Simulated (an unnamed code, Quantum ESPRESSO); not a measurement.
# Mo(100), 5 layers, one monolayer of Br on hollow sites: vacuum level and surface dipole, part 3 of 7

Wanted: work functions and the surface dipole of Mo(100), 5 layers, one monolayer of Br on hollow sites at several levels, with their cost.

Quantum ESPRESSO 7.5; plane-wave DFT, PBE, GBRV ultrasoft pseudopotentials; geometry and cross-check by the unnamed code with PAW datasets.

So far. Step 4 (Electrostatic potential): The vacuum is flat to 0.8 meV/Å, so its level is well defined. Inside the slab the curve depends on the local part of the pseudopotentials; only the vacuum level has a meaning of its own. Step 5 (Planar and running averages): Where the running mean is not flat inside, average.x's window, rounded to the grid, doesn't match the spacings there.

## Step 6: Density by pp.x

The density shows how far the electrons spill into the vacuum.

rho.in

```
&inputpp
  prefix = 'scf'
  outdir = './out'
  filplot = 'rho.dat'
  plot_num = 0
/
```

Launch:

```sh
OMP_NUM_THREADS=1 mpirun -n 4 pp.x -in rho.in > rho.out
```

The log of the run:

```text
[banner, memory and clock lines left out]
Program POST-PROC v.7.5 starts

          URL

     ./out/scf.save/

     IMPORTANT: XC functional enforced from input :
     Exchange-correlation= PBE
                           (   1   4   3   4   0   0   0)
     Any further DFT definition will be discarded
     Please, verify this is what you really want

     negative rho (up, down):  5.184E-03 0.000E+00

     Adding external electric field

     Computed dipole along edir(3) :
        Dipole               -0.0782 Ry au,         -0.1987 Debye
        Dipole field         -0.0006 Ry au,

        Potential amp.        0.0532 Ry
        Total length         45.8977 bohr

     Calling punch_plot, plot_num =   0
     Writing data to file  rho.dat
     Message from routine chdens:
     namelist plot not found or invalid, exiting
```

Read from the output:

| Property | Result |
| --- | --- |
| electrons by integration | 77.00 e |

The valence density, planar mean oscillates, so the rows of the table below give means over windows of 1 Å about each position, cut where the curve ends. Its maxima inside the range that stand out by 2 % of the span (Å: e/Å³): 8.4: 1.08, 9.7: 1.10, 11.6: 1.10, 12.8: 1.10, 14.5: 1.08, 16.4: 0.456. Its minima: 9.1: 0.562, 10.7: 0.542, 12.2: 0.587, 13.8: 0.520, 15.6: 0.343.

Mean over planes. Valence density, planar mean against z; means over each step:

z (Å), valence density, planar mean (e/Å³) and a bar:
```
        3       0.00 
        4       0.00 
        5       0.00 
        6       0.01 
        7       0.08 ##
        8       0.84 ########################
        9       0.79 #######################
       10       1.01 #############################
       11       0.86 #########################
       12       0.85 #########################
       13       1.03 ##############################
       14       0.78 #######################
       15       0.80 #######################
       16       0.41 ############
       17       0.29 ########
       18       0.03 #
       19       0.00 
       20       0.00
```

Valence density in the ca plane at fractional y = 0.500, with atoms of Mo and Br within 0.2 Å of it. It is the smooth field of the valence electrons, not physical close to the nuclei.

Values in e/Å³, 5 rows by 16 columns, each cell a mean:
```
0.2 0.3 0.4 0.3 0.3 0.4 0.3 0.2 0.3 0.3 0.0 0.0 0.0 0.0 0.0 0.0
0.1 0.6 3.8 0.9 0.5 3.6 1.2 0.2 0.8 0.8 0.2 0.0 0.0 0.0 0.0 0.0
0.1 1.1 4.3 1.5 0.7 4.0 2.2 0.2 0.8 1.2 0.2 0.0 0.0 0.0 0.0 0.0
0.1 0.4 2.2 0.5 0.4 2.1 0.7 0.2 0.7 0.8 0.1 0.0 0.0 0.0 0.0 0.0
0.2 0.3 0.3 0.3 0.3 0.3 0.3 0.2 0.2 0.2 0.0 0.0 0.0 0.0 0.0 0.0
```
Columns run along c (16.0 Å, from fractional 0.30 to 0.93 of the cell), rows up along a (3.1 Å). Atoms in or near the plane, at fractional coordinates: Mo at (0.39, 0.50), Mo at (0.51, 0.50), Br at (0.65, 0.50).

The density integrates to 77.000 electrons, as the 77 of the input ask.

## Step 7: Projections on atomic orbitals

projwfc.x splits the states by atom and orbital; the spilling says how much the atomic basis misses.

pdos.in

```
&projwfc
  prefix = 'scf'
  outdir = './out'
  filpdos = 'pdos'
  Emin = -3.242
  Emax = 8.758
  DeltaE = 0.1
  ngauss = 0
  degauss = 0.01
/
```

Launch:

```sh
OMP_NUM_THREADS=1 mpirun -n 4 projwfc.x -in pdos.in > pdos.out
```

The log of the run:

```text
[banner, memory and clock lines left out]
Program PROJWFC v.7.5 starts

          URL

     ./out/scf.save/

     IMPORTANT: XC functional enforced from input :
     Exchange-correlation= PBE
                           (   1   4   3   4   0   0   0)
     Any further DFT definition will be discarded
     Please, verify this is what you really want

     negative rho (up, down):  5.184E-03 0.000E+00

     Adding external electric field

     Computed dipole along edir(3) :
        Dipole               -0.0782 Ry au,         -0.1987 Debye
        Dipole field         -0.0006 Ry au,

        Potential amp.        0.0532 Ry
        Total length         45.8977 bohr

     Gaussian broadening (read from input): ngauss,degauss=   0    0.010000

     Calling projwave ....
     one sub-group per band group will be used

     linear algebra parallelized on   4 procs

  Problem Sizes
  natomwfc =           69
  nx       =           35
  nbnd     =           47
  nkstot   =           34
  npwx     =         1903
  nkb      =          108

     Atomic states used for projection
     (read from pseudopotential files):

     state #   1: atom   1 (Mo ), wfc  1 (l=0 m= 1)
     state #   2: atom   1 (Mo ), wfc  2 (l=1 m= 1)
     state #   3: atom   1 (Mo ), wfc  2 (l=1 m= 2)
     state #   4: atom   1 (Mo ), wfc  2 (l=1 m= 3)
     state #   5: atom   1 (Mo ), wfc  3 (l=2 m= 1)
     state #   6: atom   1 (Mo ), wfc  3 (l=2 m= 2)
     state #   7: atom   1 (Mo ), wfc  3 (l=2 m= 3)
     state #   8: atom   1 (Mo ), wfc  3 (l=2 m= 4)
     state #   9: atom   1 (Mo ), wfc  3 (l=2 m= 5)
     state #  10: atom   1 (Mo ), wfc  4 (l=0 m= 1)
     state #  11: atom   1 (Mo ), wfc  5 (l=1 m= 1)
     state #  12: atom   1 (Mo ), wfc  5 (l=1 m= 2)
     state #  13: atom   1 (Mo ), wfc  5 (l=1 m= 3)
     state #  14: atom   2 (Mo ), wfc  1 (l=0 m= 1)
     state #  15: atom   2 (Mo ), wfc  2 (l=1 m= 1)
     state #  16: atom   2 (Mo ), wfc  2 (l=1 m= 2)
     state #  17: atom   2 (Mo ), wfc  2 (l=1 m= 3)
     state #  18: atom   2 (Mo ), wfc  3 (l=2 m= 1)
     state #  19: atom   2 (Mo ), wfc  3 (l=2 m= 2)
     state #  20: atom   2 (Mo ), wfc  3 (l=2 m= 3)
     state #  21: atom   2 (Mo ), wfc  3 (l=2 m= 4)
     state #  22: atom   2 (Mo ), wfc  3 (l=2 m= 5)
     state #  23: atom   2 (Mo ), wfc  4 (l=0 m= 1)
     state #  24: atom   2 (Mo ), wfc  5 (l=1 m= 1)
     state #  25: atom   2 (Mo ), wfc  5 (l=1 m= 2)
     state #  26: atom   2 (Mo ), wfc  5 (l=1 m= 3)
     state #  27: atom   3 (Mo ), wfc  1 (l=0 m= 1)
     state #  28: atom   3 (Mo ), wfc  2 (l=1 m= 1)
     state #  29: atom   3 (Mo ), wfc  2 (l=1 m= 2)
     state #  30: atom   3 (Mo ), wfc  2 (l=1 m= 3)
     state #  31: atom   3 (Mo ), wfc  3 (l=2 m= 1)
     state #  32: atom   3 (Mo ), wfc  3 (l=2 m= 2)
     state #  33: atom   3 (Mo ), wfc  3 (l=2 m= 3)
     state #  34: atom   3 (Mo ), wfc  3 (l=2 m= 4)
     state #  35: atom   3 (Mo ), wfc  3 (l=2 m= 5)
     state #  36: atom   3 (Mo ), wfc  4 (l=0 m= 1)
     state #  37: atom   3 (Mo ), wfc  5 (l=1 m= 1)
     state #  38: atom   3 (Mo ), wfc  5 (l=1 m= 2)
     state #  39: atom   3 (Mo ), wfc  5 (l=1 m= 3)
     state #  40: atom   4 (Mo ), wfc  1 (l=0 m= 1)
     state #  41: atom   4 (Mo ), wfc  2 (l=1 m= 1)
     state #  42: atom   4 (Mo ), wfc  2 (l=1 m= 2)
     state #  43: atom   4 (Mo ), wfc  2 (l=1 m= 3)
     state #  44: atom   4 (Mo ), wfc  3 (l=2 m= 1)
     state #  45: atom   4 (Mo ), wfc  3 (l=2 m= 2)
     state #  46: atom   4 (Mo ), wfc  3 (l=2 m= 3)
     state #  47: atom   4 (Mo ), wfc  3 (l=2 m= 4)
     state #  48: atom   4 (Mo ), wfc  3 (l=2 m= 5)
     state #  49: atom   4 (Mo ), wfc  4 (l=0 m= 1)
     state #  50: atom   4 (Mo ), wfc  5 (l=1 m= 1)
     state #  51: atom   4 (Mo ), wfc  5 (l=1 m= 2)
     state #  52: atom   4 (Mo ), wfc  5 (l=1 m= 3)
     state #  53: atom   5 (Mo ), wfc  1 (l=0 m= 1)
     state #  54: atom   5 (Mo ), wfc  2 (l=1 m= 1)
     state #  55: atom   5 (Mo ), wfc  2 (l=1 m= 2)
     state #  56: atom   5 (Mo ), wfc  2 (l=1 m= 3)
     state #  57: atom   5 (Mo ), wfc  3 (l=2 m= 1)
     state #  58: atom   5 (Mo ), wfc  3 (l=2 m= 2)
     state #  59: atom   5 (Mo ), wfc  3 (l=2 m= 3)
     state #  60: atom   5 (Mo ), wfc  3 (l=2 m= 4)
     state #  61: atom   5 (Mo ), wfc  3 (l=2 m= 5)
     state #  62: atom   5 (Mo ), wfc  4 (l=0 m= 1)
     state #  63: atom   5 (Mo ), wfc  5 (l=1 m= 1)
     state #  64: atom   5 (Mo ), wfc  5 (l=1 m= 2)
     state #  65: atom   5 (Mo ), wfc  5 (l=1 m= 3)
     state #  66: atom   6 (Br ), wfc  1 (l=0 m= 1)
     state #  67: atom   6 (Br ), wfc  2 (l=1 m= 1)
     state #  68: atom   6 (Br ), wfc  2 (l=1 m= 2)
     state #  69: atom   6 (Br ), wfc  2 (l=1 m= 3)

[... projections of each state ...]
Lowdin Charges:

     Atom #   1: total charge =  13.9178, s =  2.3150,
     Atom #   1: total charge =  13.9178, p =  6.7019, pz=  2.1572, px=  2.2724, py=  2.2724,
     Atom #   1: total charge =  13.9178, d =  4.9008, dz2=  0.8321, dxz=  1.0563, dyz=  1.0563, dx2-y2=  0.9480, dxy=  1.0082,
     Atom #   2: total charge =  14.0594, s =  2.2504,
     Atom #   2: total charge =  14.0594, p =  6.9674, pz=  2.3363, px=  2.3155, py=  2.3155,
     Atom #   2: total charge =  14.0594, d =  4.8416, dz2=  0.7812, dxz=  1.1091, dyz=  1.1091, dx2-y2=  0.7772, dxy=  1.0650,
     Atom #   3: total charge =  13.9756, s =  2.2292,
     Atom #   3: total charge =  13.9756, p =  6.9212, pz=  2.3158, px=  2.3027, py=  2.3027,
     Atom #   3: total charge =  13.9756, d =  4.8253, dz2=  0.7872, dxz=  1.0810, dyz=  1.0810, dx2-y2=  0.8300, dxy=  1.0462,
     Atom #   4: total charge =  14.0527, s =  2.2448,
     Atom #   4: total charge =  14.0527, p =  6.9500, pz=  2.3152, px=  2.3174, py=  2.3174,
     Atom #   4: total charge =  14.0527, d =  4.8580, dz2=  0.8151, dxz=  1.0916, dyz=  1.0916, dx2-y2=  0.7568, dxy=  1.1028,
     Atom #   5: total charge =  14.1351, s =  2.2709,
     Atom #   5: total charge =  14.1351, p =  6.9368, pz=  2.3267, px=  2.3050, py=  2.3050,
     Atom #   5: total charge =  14.1351, d =  4.9273, dz2=  0.9864, dxz=  0.9760, dyz=  0.9760, dx2-y2=  0.9454, dxy=  1.0436,
     Atom #   6: total charge =   6.7489, s =  1.7611,
     Atom #   6: total charge =   6.7489, p =  4.9878, pz=  1.7022, px=  1.6428, py=  1.6428,
     Atom #   6: total charge =   6.7489, d =  0.0000, dz2=  0.0000, dxz=  0.0000, dyz=  0.0000, dx2-y2=  0.0000, dxy=  0.0000,
     Spilling Parameter:   0.0014
```

Numbers from this step:

```
spilling of the projection : 0.0014
```

Projected DOS an atom over height of the atomic layer and energy from the Fermi level. Columns are the atomic layers from the bottom up.

Values in states/eV, 22 rows by 6 columns, each cell a mean:
```
1.99 1.52 1.66 1.18 1.41 0.21
1.98 0.91 1.11 0.57 1.22 0.16
1.51 0.42 0.72 0.42 1.49 0.30
2.32 0.48 0.56 0.70 1.65 0.40
2.27 0.80 0.54 1.11 1.67 0.49
1.41 0.72 0.49 0.82 0.90 0.24
1.35 1.18 1.17 1.05 1.06 0.20
1.36 1.22 1.14 1.12 1.01 0.37
1.34 1.43 1.24 1.49 1.41 0.71
1.16 1.69 1.31 1.98 1.49 0.76
1.06 1.89 1.75 1.44 0.86 1.07
1.00 1.63 1.60 1.01 0.48 0.32
0.44 1.03 1.36 0.90 0.40 0.25
0.40 1.18 1.57 1.10 0.75 1.21
0.17 0.54 0.83 0.77 0.95 2.19
0.06 0.13 0.16 0.17 0.28 0.70
0.06 0.11 0.14 0.20 0.46 1.27
0.02 0.05 0.08 0.12 0.38 1.12
0.01 0.03 0.05 0.07 0.19 0.51
0.00 0.00 0.00 0.01 0.02 0.07
0.00 0.00 0.00 0.00 0.00 0.00
0.00 0.00 0.00 0.00 0.00 0.00
```
Columns: height of the atomic layer (Å) from 8.3 to 16.4 (not evenly spaced); rows upwards: energy from the Fermi level (eV) from -8.00 to 1.40.

The atomic orbitals miss 0.1 % of the occupied states; for empty states the projections can miss much more.

## Step 8: Ground state: open boundaries by the effective screening medium

The effective screening medium with bc1 puts vacuum on both sides and removes the images along the normal. The slab must sit about z = 0, symmetry is kept, and the .esm1 file holds the planar potential.

esm.in

```
&control
  prefix = 'esm'
  outdir = './out'
  pseudo_dir = './pseudo'
  calculation = 'scf'
  tprnfor = .true.
/
&system
  ibrav = 0
  nat = 6
  ntyp = 2
  ecutwfc = 40
  ecutrho = 200
  occupations = 'smearing'
  smearing = 'mv'
  degauss = 0.02
  assume_isolated = 'esm'
  esm_bc = 'bc1'
/
&electrons
  conv_thr = 1e-07
  mixing_beta = 0.4
  electron_maxstep = 120
  mixing_mode = 'local-TF'
/
ATOMIC_SPECIES
  Mo  95.9500  mo_pbe_v1.uspp.F.UPF
  Br  79.9040  br_pbe_v1.4.uspp.F.UPF
CELL_PARAMETERS angstrom
  3.15000000000000 0.00000000000000 0.00000000000000
  0.00000000000000 3.15000000000000 0.00000000000000
  0.00000000000000 0.00000000000000 25.30000000000000
ATOMIC_POSITIONS crystal
  Mo  0.000000000000 0.000000000000 -0.160276296496
  Mo  0.500000000000 0.500000000000 -0.098023332096
  Mo  0.000000000000 0.000000000000 -0.035770367596
  Mo  0.500000000000 0.500000000000 0.024858470365
  Mo  0.000000000000 -0.000000000000 0.088840695037
  Br  0.500000000000 0.500000000000 0.160276296496
K_POINTS automatic
  8 8 1 0 0 0
```

Launch:

```sh
OMP_NUM_THREADS=1 mpirun -n 4 pw.x -nk 4 -in esm.in > esm.out
```

The log of the run:

```text
[banner, memory and clock lines left out]
Program PWSCF v.7.5 starts
[citation notice left out]

[...]
Message from routine setup:
[...]
bravais-lattice index     =            0
     lattice parameter (alat)  =       5.9526  a.u.
     unit-cell volume          =    1694.0968 (a.u.)^3
     number of atoms/cell      =            6
     number of atomic types    =            2
     number of electrons       =        77.00
     number of Kohn-Sham states=           47
     kinetic-energy cutoff     =      40.0000  Ry
     charge density cutoff     =     200.0000  Ry
     scf convergence threshold =      1.0E-07
     mixing beta               =       0.4000
     number of iterations used =            8  local-TF  mixing
     Exchange-correlation=  SLA  PW   PBX  PBC
                           (   1   4   3   4   0   0   0)

     Effective Screening Medium Method
     Boundary Conditions: Vacuum-Slab-Vacuum
     total charge in unit cell        =   0.0000
     grid points for fit at edges     =        4

[...]
PseudoPot. # 1 for Mo read from file:
     ./pseudo/mo_pbe_v1.uspp.F.UPF
     Pseudo is Ultrasoft + core correction, Zval = 14.0
     Generated by new atomic code, or converted to UPF format
     Using radial grid of  889 points,  6 beta functions with:
                l(1) =   0
                l(2) =   0
                l(3) =   1
                l(4) =   1
                l(5) =   2
                l(6) =   2
     Q(r) pseudized with  6 coefficients,  rinner =    1.000   1.000   1.000
                                                       1.000   1.000

     PseudoPot. # 2 for Br read from file:
     ./pseudo/br_pbe_v1.4.uspp.F.UPF
     Pseudo is Ultrasoft + core correction, Zval =  7.0
     Generated by new atomic code, or converted to UPF format
     Using radial grid of  879 points,  6 beta functions with:
                l(1) =   0
                l(2) =   0
                l(3) =   1
                l(4) =   1
                l(5) =   2
                l(6) =   2
     Q(r) pseudized with  8 coefficients,  rinner =    1.100   1.100   1.100
                                                       1.100   1.100

     atomic species   valence    mass     pseudopotential
     Mo               14.00    95.95000     Mo( 1.00)
     Br                7.00    79.90400     Br( 1.00)

      8 Sym. Ops. (no inversion) found

[...]
number of k points=    15  Marzari-Vanderbilt smearing, width (Ry)=  0.0200
[...]
Dense  grid:    80871 G-vectors     FFT dimensions: (  27,  27, 216)

     Smooth grid:    57637 G-vectors     FFT dimensions: (  24,  24, 200)

     Initial potential from superposition of free atoms

     starting charge      76.9947, renormalised to      77.0000

     negative rho (up, down):  5.225E-03 0.000E+00
     Starting wfcs are   69 randomized atomic wfcs

     Self-consistent Calculation

     iteration #  1     ecut=    40.00 Ry     beta= 0.40
     Davidson diagonalization with overlap
     ethr =  1.00E-02,  avg # of iterations =  1.1

     negative rho (up, down):  2.545E-03 0.000E+00

     total energy              =    -743.22101797 Ry
     estimated scf accuracy    <       6.66636864 Ry

     iteration #  2     ecut=    40.00 Ry     beta= 0.40
[...]
negative rho (up, down):  8.602E-04 0.000E+00

[...]
total energy              =    -743.18296947 Ry
     estimated scf accuracy    <       2.39089543 Ry

     iteration #  3     ecut=    40.00 Ry     beta= 0.40
[...]
negative rho (up, down):  3.487E-04 0.000E+00

[...]
total energy              =    -743.20512419 Ry
     estimated scf accuracy    <       0.56570033 Ry

     iteration #  4     ecut=    40.00 Ry     beta= 0.40
[...]
negative rho (up, down):  1.766E-04 0.000E+00

[...]
total energy              =    -743.29767761 Ry
     estimated scf accuracy    <       0.15783060 Ry

     iteration #  5     ecut=    40.00 Ry     beta= 0.40
[...]
negative rho (up, down):  9.049E-05 0.000E+00

[...]
total energy              =    -743.34095316 Ry
     estimated scf accuracy    <       0.08579313 Ry

     iteration #  6     ecut=    40.00 Ry     beta= 0.40
[...]
negative rho (up, down):  4.292E-05 0.000E+00

[...]
total energy              =    -743.34169426 Ry
     estimated scf accuracy    <       0.04922243 Ry

[...]
iteration # 30     ecut=    40.00 Ry     beta= 0.40
[...]
negative rho (up, down):  5.399E-03 0.000E+00

[...]
total energy              =    -743.34709880 Ry
     estimated scf accuracy    <       0.00000088 Ry

     iteration # 31     ecut=    40.00 Ry     beta= 0.40
[...]
negative rho (up, down):  5.317E-03 0.000E+00

[...]
total energy              =    -743.34713738 Ry
     estimated scf accuracy    <       0.00000069 Ry

     iteration # 32     ecut=    40.00 Ry     beta= 0.40
[...]
negative rho (up, down):  5.202E-03 0.000E+00

[...]
total energy              =    -743.34710671 Ry
     estimated scf accuracy    <       0.00000130 Ry

     iteration # 33     ecut=    40.00 Ry     beta= 0.40
[...]
negative rho (up, down):  5.168E-03 0.000E+00

[...]
End of self-consistent calculation

          k = 0.0000 0.0000 0.0000 (  7181 PWs)   bands (ev):

   -65.5548 -65.4585 -65.2867 -65.0778 -65.0506 -39.7747 -39.7213 -39.7213
   -39.6884 -39.5179 -39.4664 -39.4664 -39.2657 -39.2657 -39.1436 -38.9206
   -38.9206 -38.8799 -38.8066 -38.8066 -21.0769 -11.0168 -10.2160  -9.3317
    -9.1020  -8.7858  -8.1394  -7.8249  -6.7474  -6.7205  -6.7205  -6.1542
    -5.5344  -5.5344  -5.3223  -5.0701  -5.0701  -4.9159  -4.3981  -4.2766
    -4.1793  -4.1793  -3.2390  -3.1743  -2.7418  -2.7418  -2.5467

          k = 0.0000 0.1250 0.0000 (  7196 PWs)   bands (ev):

   -65.5402 -65.4529 -65.2812 -65.0809 -65.0589 -39.8333 -39.8118 -39.6893
   -39.6480 -39.5692 -39.4509 -39.4182 -39.3562 -39.2598 -39.0567 -38.9840
   -38.9336 -38.8519 -38.8333 -38.8210 -20.9689 -10.7312 -10.0140  -9.1186
    -8.9173  -8.7108  -8.0555  -7.8108  -7.3670  -6.7011  -6.6891  -6.1423
    -5.8778  -5.7995  -5.6756  -4.9726  -4.9351  -4.8074  -4.7492  -4.3356
    -3.7472  -3.7393  -3.4994  -3.2067  -2.9111  -2.5181  -2.3266

[...]
the Fermi energy is    -4.3588 ev

!    total energy              =    -743.34714855 Ry
     estimated scf accuracy    <       0.00000008 Ry
     smearing contrib. (-TS)   =       0.00173722 Ry
     internal energy E=F+TS    =    -743.34888578 Ry

     The total energy is F=E-TS. E is the sum of the following terms:
     one-electron contribution =   11744.22077136 Ry
     hartree contribution      =   -5893.18952746 Ry
     xc contribution           =    -122.68281263 Ry
     ewald contribution        =   -6471.69731705 Ry

     convergence has been achieved in  33 iterations

     negative rho (up, down):  5.168E-03 0.000E+00

     Forces acting on atoms (cartesian axes, Ry/au):

     atom    1 type  1   force =     0.00000000    0.00000000    0.05715761
     atom    2 type  1   force =     0.00000000    0.00000000   -0.05681557
     atom    3 type  1   force =     0.00000000    0.00000000    0.00207667
     atom    4 type  1   force =     0.00000000    0.00000000   -0.00085620
     atom    5 type  1   force =     0.00000000    0.00000000   -0.00284212
     atom    6 type  2   force =     0.00000000    0.00000000    0.00145040

     Total force =     0.080686     Total SCF correction =     0.001026

[...]
```

Numbers from this step:

* free energy: -10113.7532 eV
* Fermi energy: -4.359 eV
* vacuum line at the lower end of the cell, over the Fermi level: 3.984 eV
* vacuum line at the upper end of the cell, over the Fermi level: 4.734 eV

The potential energy, planar mean oscillates, so the rows of the table below give means over windows of 1.58 Å about each position, cut where the curve ends. Its maxima inside the range that stand out by 2 % of the span (Å: eV): -3.3: -7.88, -1.6: -8.61, -0.1: -9.14, 1.4: -7.22, 3.2: -3.89, 4.1: 7.60. Its minima: -4.1: -23.3, -2.5: -23.9, -0.9: -24.1, 0.6: -23.8, 2.2: -23.9, 3.4: -4.82, 4.6: -2.58.

Electrostatic potential energy of an electron; zero at the Fermi level. Table of potential energy, planar mean by z; means over each step:

```
 z (Å)  potential energy, planar mean (eV)
-11.86                                3.98
-10.28                                3.98
 -8.70                                3.98
 -7.12                                3.90
 -5.54                                1.66
 -3.96                               -15.1
 -2.38                               -16.0
 -0.80                               -16.4
  0.78                               -15.8
  2.36                               -15.1
  3.94                               0.412
  5.52                                3.37
  7.10                                4.72
  8.68                                4.73
 10.26                                4.73
 11.84                                4.73
```

The vacuum levels are read from the outermost 0.7 Å of the cell on either side.

The run needed 33 iterations to bring the estimated error under 1e-07 Ry; the largest force on any atom, held or free, is 1.47 eV/Å.

The upper level is 4.734 eV against 4.742 eV from the periodic run.

(Part 3 of 7 ends here.)

[Logs are printed without paths, hosts, clocks, repeated set-up lines and the standing remarks that a program may print on its own settings, such as how far it seeks lower states.]

[Hosts, paths, dates, database ids (printed as entryN), source tags and the programs' standing remarks are cut or masked in the printed files.]

[Maps of the electrostatic potential energy from the unnamed code leave out the sawtooth potential of an applied field or a dipole correction, so their vacuum need not be flat; planar profiles and work functions include it.]
